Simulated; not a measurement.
# Fluorite-type CaF2, an end member of the CaF2–CdF2 series (96 atoms): geometry optimisation, part 2 of 2

Aim: bring fluorite-type CaF2, an end member of the CaF2–CdF2 series (96 atoms) to a nearby minimum of the energy and see what moves.

Kohn-Sham DFT, PBE, PAW (set soft_2), plane waves.

The cell: 32 Ca and 64 F. The Brillouin zone is sampled at Γ only, in a cell whose shortest periodic width is 11 Å.

So far. Step 3 (Relaxation): The relaxation changed the energy by -78.3 meV/atom, and atoms moved by 0.15 Å r.m.s., 0.30 Å at most.

## 5. Single point at the relaxed geometry

The electronic structure is read at the final geometry, in a run of its own.

Input file input.yaml:

```yaml
crystal:
  lattice:
    - [10.926, 0.0, 0.0]
    - [0.0, 10.926, 0.0]
    - [0.0, 0.0, 10.926]
  atoms:
    - { symbol: Ca, position: [0.99993, 0.9984, 0.99941] }
    - { symbol: F, position: [0.12453, 0.12397, 0.12458] }
    - { symbol: F, position: [0.37484, 0.37405, 0.37471] }
    - { symbol: Ca, position: [0.99934, 0.24891, 0.2494] }
    [... 86 atom lines left out ...]
    - { symbol: Ca, position: [0.74985, 0.4986, 0.74983] }
    - { symbol: F, position: [0.87479, 0.62341, 0.8748] }
    - { symbol: F, position: [0.62453, 0.87375, 0.6247] }
    - { symbol: Ca, position: [0.74986, 0.74879, 0.49969] }
    - { symbol: F, position: [0.87468, 0.87366, 0.62473] }
    - { symbol: F, position: [0.62485, 0.62347, 0.87497] }
kpoints:
  mp_grid: { grid: [1, 1, 1] }
hamiltonian:
  xc: pbe
scf:
  occupations: { method: gaussian, width: 0.05 }
output:
  forces: true
  stress: true
  populations: true
  dos:
    method: { smearing: { sigma: 0.1 } }
    de: 0.1
    projected: { site_lists: { Ca: [Ca], F: [F] } }
  eigenvalues: true
  write_density: true
  write_potential: true
  volumetric_format: npy
  elf: true
```

Run with:

```sh
> dft run input.yaml --threads 4 --pin off --max-ram 8192MiB --backend cpu --events-out ev --progress --plain --runs-dir out
```

Numbers of over 12 decimals in the logs are rounded to 6 here.

The program printed:

```text
[...]
Crystal: 96 atoms, lattice volume = 1304.318 Å³
Basis set: ecut = 420 eV, 25533 PW (Γ), exchange–correlation on 150×150×150 points (8 copies of the dense FFT grid, shifted against one another)
Bands: 480, of which v1, the nominal top of the filled ones, is band 384 counted from 1 (383 counted from 0)
Symmetry: 1 space group operations
[...]
k-points: 1
[...]
SCF iter   1: F=—  HF=-110073.603467 eV  |F-HF|=—  |Δ(HF+E_count)|=         —  Δρ=5.73e-4  dr2=1.29e-3  ethr=1.77e-3  ⟨swp⟩=12.0  Hψ=2834  notcnv=0  defer=3
[...]
SCF iter   7: F=-110073.616353 eV  HF=-110073.616353 eV  |F-HF|=1.33e-8  |Δ(HF+E_count)|=   1.50e-7  Δρ=5.94e-7  dr2=7.33e-9  ethr=1.30e-11  ⟨swp⟩=13.0  Hψ=3922  notcnv=0
SCF 1 converged in 7 iterations: F = -110073.616353 eV  dr2 = 7.33e-9
[...]
SCF converged after 7 iterations
Free energy (F): -110073.616353 eV
[...]
Internal energy: -110073.616353 eV  (E = F + TS)
E sigma→0 (E₀):  -110073.616353 eV
Fermi energy:    6.972306 eV
[...]
--- Forces (eV/Å), atoms counted from 1 ---
  atom   1  Ca    -0.00630041     0.00571296     0.00568795
  atom   2  F      0.00031589    -0.00333107     0.00115508
  atom   3  F     -0.00507692    -0.00418907    -0.00418423
  atom   4  Ca     0.00984677    -0.00248321     0.00591970
  atom   5  F     -0.00835949    -0.00798532    -0.00153025
  atom   6  F      0.00280505     0.00402919    -0.00706382
  atom   7  Ca     0.00161489     0.00096692    -0.00041967
  atom   8  F     -0.00232147    -0.00018313     0.00074813
  atom   9  F      0.00326551    -0.00505124    -0.00354262
  atom  10  Ca     0.00219822    -0.00309342     0.01191120
  atom  11  F     -0.00320619     0.00879587    -0.00058435
  atom  12  F      0.01037326     0.00123358    -0.00335332
  atom  13  Ca    -0.00098063    -0.00301004     0.00034983
  atom  14  F     -0.00169729    -0.00853324    -0.00076137
[...]
atom  95  F      0.00297501    -0.00228297    -0.00706520
  atom  96  F     -0.00301964     0.00217350    -0.00747964
  max |Σ_I F_I| component: 1.03e-5 eV/Å
--- Stress (GPa, compression-positive) ---
        2.179290       0.000279      -0.000304
        0.000279       2.179234      -0.000750
       -0.000304      -0.000750       2.179215
  P = ⅓ Tr σ = 2.1792 GPa (21.792 kbar)
--- Band table (eV) ---
[...]
--- Löwdin populations: 96 sites ---
  site symbol       q [e]
     0     Ca      8.2591
     1      F      7.7683
     2      F      7.7682
[...]
95      F      7.7682
  spilling = 0.008518 (of n_electrons = 768.000000)
```

Wall time 22 s (4 threads of Intel Xeon Platinum 8259CL at 2.50GHz (Skylake/Cascade Lake), shared host); peak memory 1.9 GiB.

Read from the output:

* free energy: -110073.6164 eV
* free energy per atom: -1146.6002 eV/atom
* SCF cycles: 7
* pressure: 2.179 GPa
* r.m.s. force component: 0.00487 eV/Å
* longest force: 0.02259 eV/Å
* Fermi energy: 6.972 eV
* gap (highest filled to lowest empty level): 7.295 eV
* spilling of the projection: 0.008518

Löwdin charges by element (they lack the spilled electrons, 0.068 e an atom on average):

```csv
element,coordination,atoms,mean charge (e),spread,least,most
Ca,all,32,1.74,0,1.74,1.74
F,all,64,-0.768,0,-0.768,-0.768
```

States in the cell by windows of 1 eV, zero at the Fermi level; the larger projections on atomic orbitals stand beside the total:

```csv
from (eV),to (eV),total,F p
-10,-7,0.0,0.0
-7,-6,6.3,5.6
-6,-5,142.2,134.8
-5,-4,145.3,141.2
-4,-3,90.2,89.1
-3,3,0.0,0.0
3,4,2.0,0.0
4,5,24.2,0.9
```

Between -26 and -10 eV lie 320 more states.

The stored curve holds about 704 of the 768 electrons; the rest, give or take the few that broadening carries across the Fermi level, lie in deeper levels below its range.

The levels nearest the highest filled one (over half full), pooled over k-points and spins:

```csv
level less the highest filled one (eV),occupation
-0.09,2
-0.0899,2
-0.0896,2
-1.0e-4,2
0,2
0,2
7.29,0
8.12,0
8.12,0
8.12,0
8.44,0
8.44,0
```

Valence density in the ac plane at fractional y = 0.123, with atoms of F within 0.2 Å of it. It is the smooth field of the valence electrons, not physical close to the nuclei.

Ten even steps from '_' (0 e/Å³) to '@' (11 e/Å³), each cell a mean:
```
______________________________________________________________
______..::____________::::__________..::..__________..::..____
____::##@@--________--%%%%::________==@@**..______..**@@==____
____..++**::________::**++..________--**==..________==**--____
______________________________________________________________
______________________________________________________________
______________________________________________________________
______..::____________::::__________..::..__________..::..____
____::##@@--________--%%%%::________==@@**..______..**@@==____
____..++**::________::**++..________--**==..________==**--____
______________________________________________________________
______________________________________________________________
______________________________________________________________
______..::____________::..__________..::..__________..::..____
____::##@@--________--@@%%::________==@@**..______..**@@==____
____..++**::________::**++..________--**==..________==**--____
______________________________________________________________
______________________________________________________________
______________________________________________________________
______..::____________::..__________..::..__________..::..____
____::##@@--________--@@%%::________==@@**..______..**@@==____
____..++**::________::**++..________--**==..________==**--____
______________________________________________________________
______________________________________________________________
```
Columns run along a (10.9 Å), rows up along c (10.9 Å). Atoms in or near the plane, at fractional coordinates: F at (0.12, 0.12), F at (0.37, 0.12), F at (0.37, 0.37), F at (0.12, 0.37), F at (0.12, 0.62), F at (0.37, 0.62), F at (0.37, 0.87), F at (0.12, 0.87), F at (0.62, 0.12), F at (0.87, 0.12), F at (0.87, 0.37), F at (0.62, 0.37), F at (0.62, 0.62), F at (0.87, 0.62) and more.

ELF in the ac plane at fractional y = 0.123, with atoms of F within 0.2 Å of it. It is the smooth field of the valence electrons, not physical close to the nuclei.

Ten even steps from '_' (0.02) to '@' (0.80), each cell a mean:
```
____::--==::________::==--::______..--==--..______..--==--..__
__--%%@@@@%%++____==%%@@@@%%--__..**@@@@@@##::__::##@@@@@@**..
__**@@%%##@@##....##@@##%%@@**__::%%@@##%%@@==__==@@@@##@@%%::
__++@@@@%%@@##..__##@@@@@@@@++__::%%@@%%@@@@--__--@@@@%%@@%%::
__..++%%%%**::____::**%%%%**..____--##%%##++..__..==##%%##==__
______....____________....__________......__________......____
____..----::________::----::________--==--..______..--==--..__
__--%%@@@@@@++____==%%@@@@%%--__..**@@@@@@##::__::##@@@@@@**..
__**@@%%##@@##....##@@##%%@@**__::%%@@##%%@@==__==@@@@##@@%%::
__++@@@@%%@@##..__##@@@@@@@@++__::%%@@%%@@@@--__--@@@@%%@@%%::
__..++%%%%**::____::**%%%%**..____--##%%##++..__..==##%%##==__
______....____________....____________....__________....______
____::--==::________::==--::______..--==--..______..--==--..__
__--%%@@@@%%==____++%%@@@@%%--__..**@@@@@@##::__::##@@@@@@**..
__**@@%%##@@##....##@@##%%@@**__::%%@@##%%@@==__==@@@@##@@%%::
__++@@@@%%@@**..__##@@@@@@@@++__::%%@@%%@@@@--__--@@@@%%@@%%::
__..**%%%%**::____::**%%%%**..____--##%%%%++..__..==%%%%##==__
______....____________....____________..______________..______
____::--==::________::==--::______..--==--..______..--==--..__
__--%%@@@@%%==____==%%@@@@%%--__..**@@@@@@##::__::##@@@@@@**..
__**@@%%##@@##....##@@##%%@@**__::%%@@##%%@@==__==@@@@##@@%%::
__++@@@@%%@@##..__##@@@@@@@@++__::%%@@%%@@@@--__--@@@@%%@@%%::
__..++%%%%**::____::**%%%%++..____--##%%##++..__..==##%%##==__
______....____________....____________....__________....______
```
Columns run along a (10.9 Å), rows up along c (10.9 Å). Atoms in or near the plane, at fractional coordinates: F at (0.12, 0.12), F at (0.37, 0.12), F at (0.37, 0.37), F at (0.12, 0.37), F at (0.12, 0.62), F at (0.37, 0.62), F at (0.37, 0.87), F at (0.12, 0.87), F at (0.62, 0.12), F at (0.87, 0.12), F at (0.87, 0.37), F at (0.62, 0.37), F at (0.62, 0.62), F at (0.87, 0.62) and more.

Mean Löwdin charges: Ca +1.74, F -0.77 e (they miss 0.85 % of the electrons, so they add up to more than the cell's charge).

Local excerpt of 13 atoms (numbers count through the whole input) about F27, picked at random; x, y, z are measured from there.

```csv
atom,x,y,z,distance (Å),bonds,Löwdin charge (e)
F27,0.00,0.00,0.00,0.00,4,-0.77
Ca46,-1.37,-1.36,1.36,2.36,8,1.74
Ca61,1.36,1.36,1.37,2.36,8,1.74
Ca7,-1.37,1.36,-1.37,2.37,8,1.74
Ca76,1.36,-1.37,-1.36,2.37,8,1.74
F8,-0.01,2.73,0.00,2.73,4,-0.77
F35,0.00,-0.01,-2.73,2.73,4,-0.77
F77,2.73,0.00,0.00,2.73,4,-0.77
F32,-0.01,-2.73,0.00,2.73,4,-0.77
F29,-2.73,0.00,0.00,2.73,4,-0.77
F47,0.00,0.00,2.73,2.73,4,-0.77
F6,0.00,2.72,-2.73,3.86,4,-0.77
F60,2.73,2.73,0.00,3.86,4,-0.77
```

The column of bonds counts only the pairs F-Ca within 2.77 Å; other neighbours, such as metal atoms beside each other in a compound, aren't counted, and periodic images can show an atom twice.

## 6. Results

```
energy change in the relaxation                  : -78.26 meV/atom
r.m.s. displacement                              : 0.1526 Å
largest displacement                             : 0.3008 Å
free energy per atom                             : -1146.6002 eV/atom
density                                          : 3.181 g/cm³
pressure                                         : 2.179 GPa
r.m.s. force component                           : 0.00487 eV/Å
gap (highest filled to lowest empty level) : 7.295 eV
wall time of the 3 DFT runs                      : 78 s
```

Relaxation lowers the energy by 78.3 meV/atom and moves atoms by 0.15 Å r.m.s.; the r.m.s. force component goes from 0.76 to 0.0049 eV/Å. By the final cutoffs 0 of 255 bonded pairs parted and 1 joined. The r.m.s. move is of the size of the random displacements put into the start (0.156 Å r.m.s. in three dimensions). First to last step the energy falls by 7.513 eV; the largest move, 0.30 Å, is that of F87. The F-Ca bonds go from 2.370 Å (spread 0.127) to 2.366 Å (spread 0.002), and their number from 255 to 256. Counting bonds as in the table, all Ca atoms have 8 and all F atoms have 4 bonded neighbours. Between filled and empty levels lie 7.29 eV at Γ alone; the mesh holds the band edges only if they fold onto it, so the gap at this level can be narrower or closed, while semilocal functionals tend to narrow gaps against experiment.

**Limits.** The pressure of 2.2 GPa shows the cell to be compressed for this functional.

[Logs are printed without paths, hosts, clocks, repeated set-up lines and the standing remarks that a program may print on its own settings, such as how far it seeks lower states.]

[Hosts, paths, dates, database ids (printed as entryN), source tags and the programs' standing remarks are cut or masked in the printed files.]
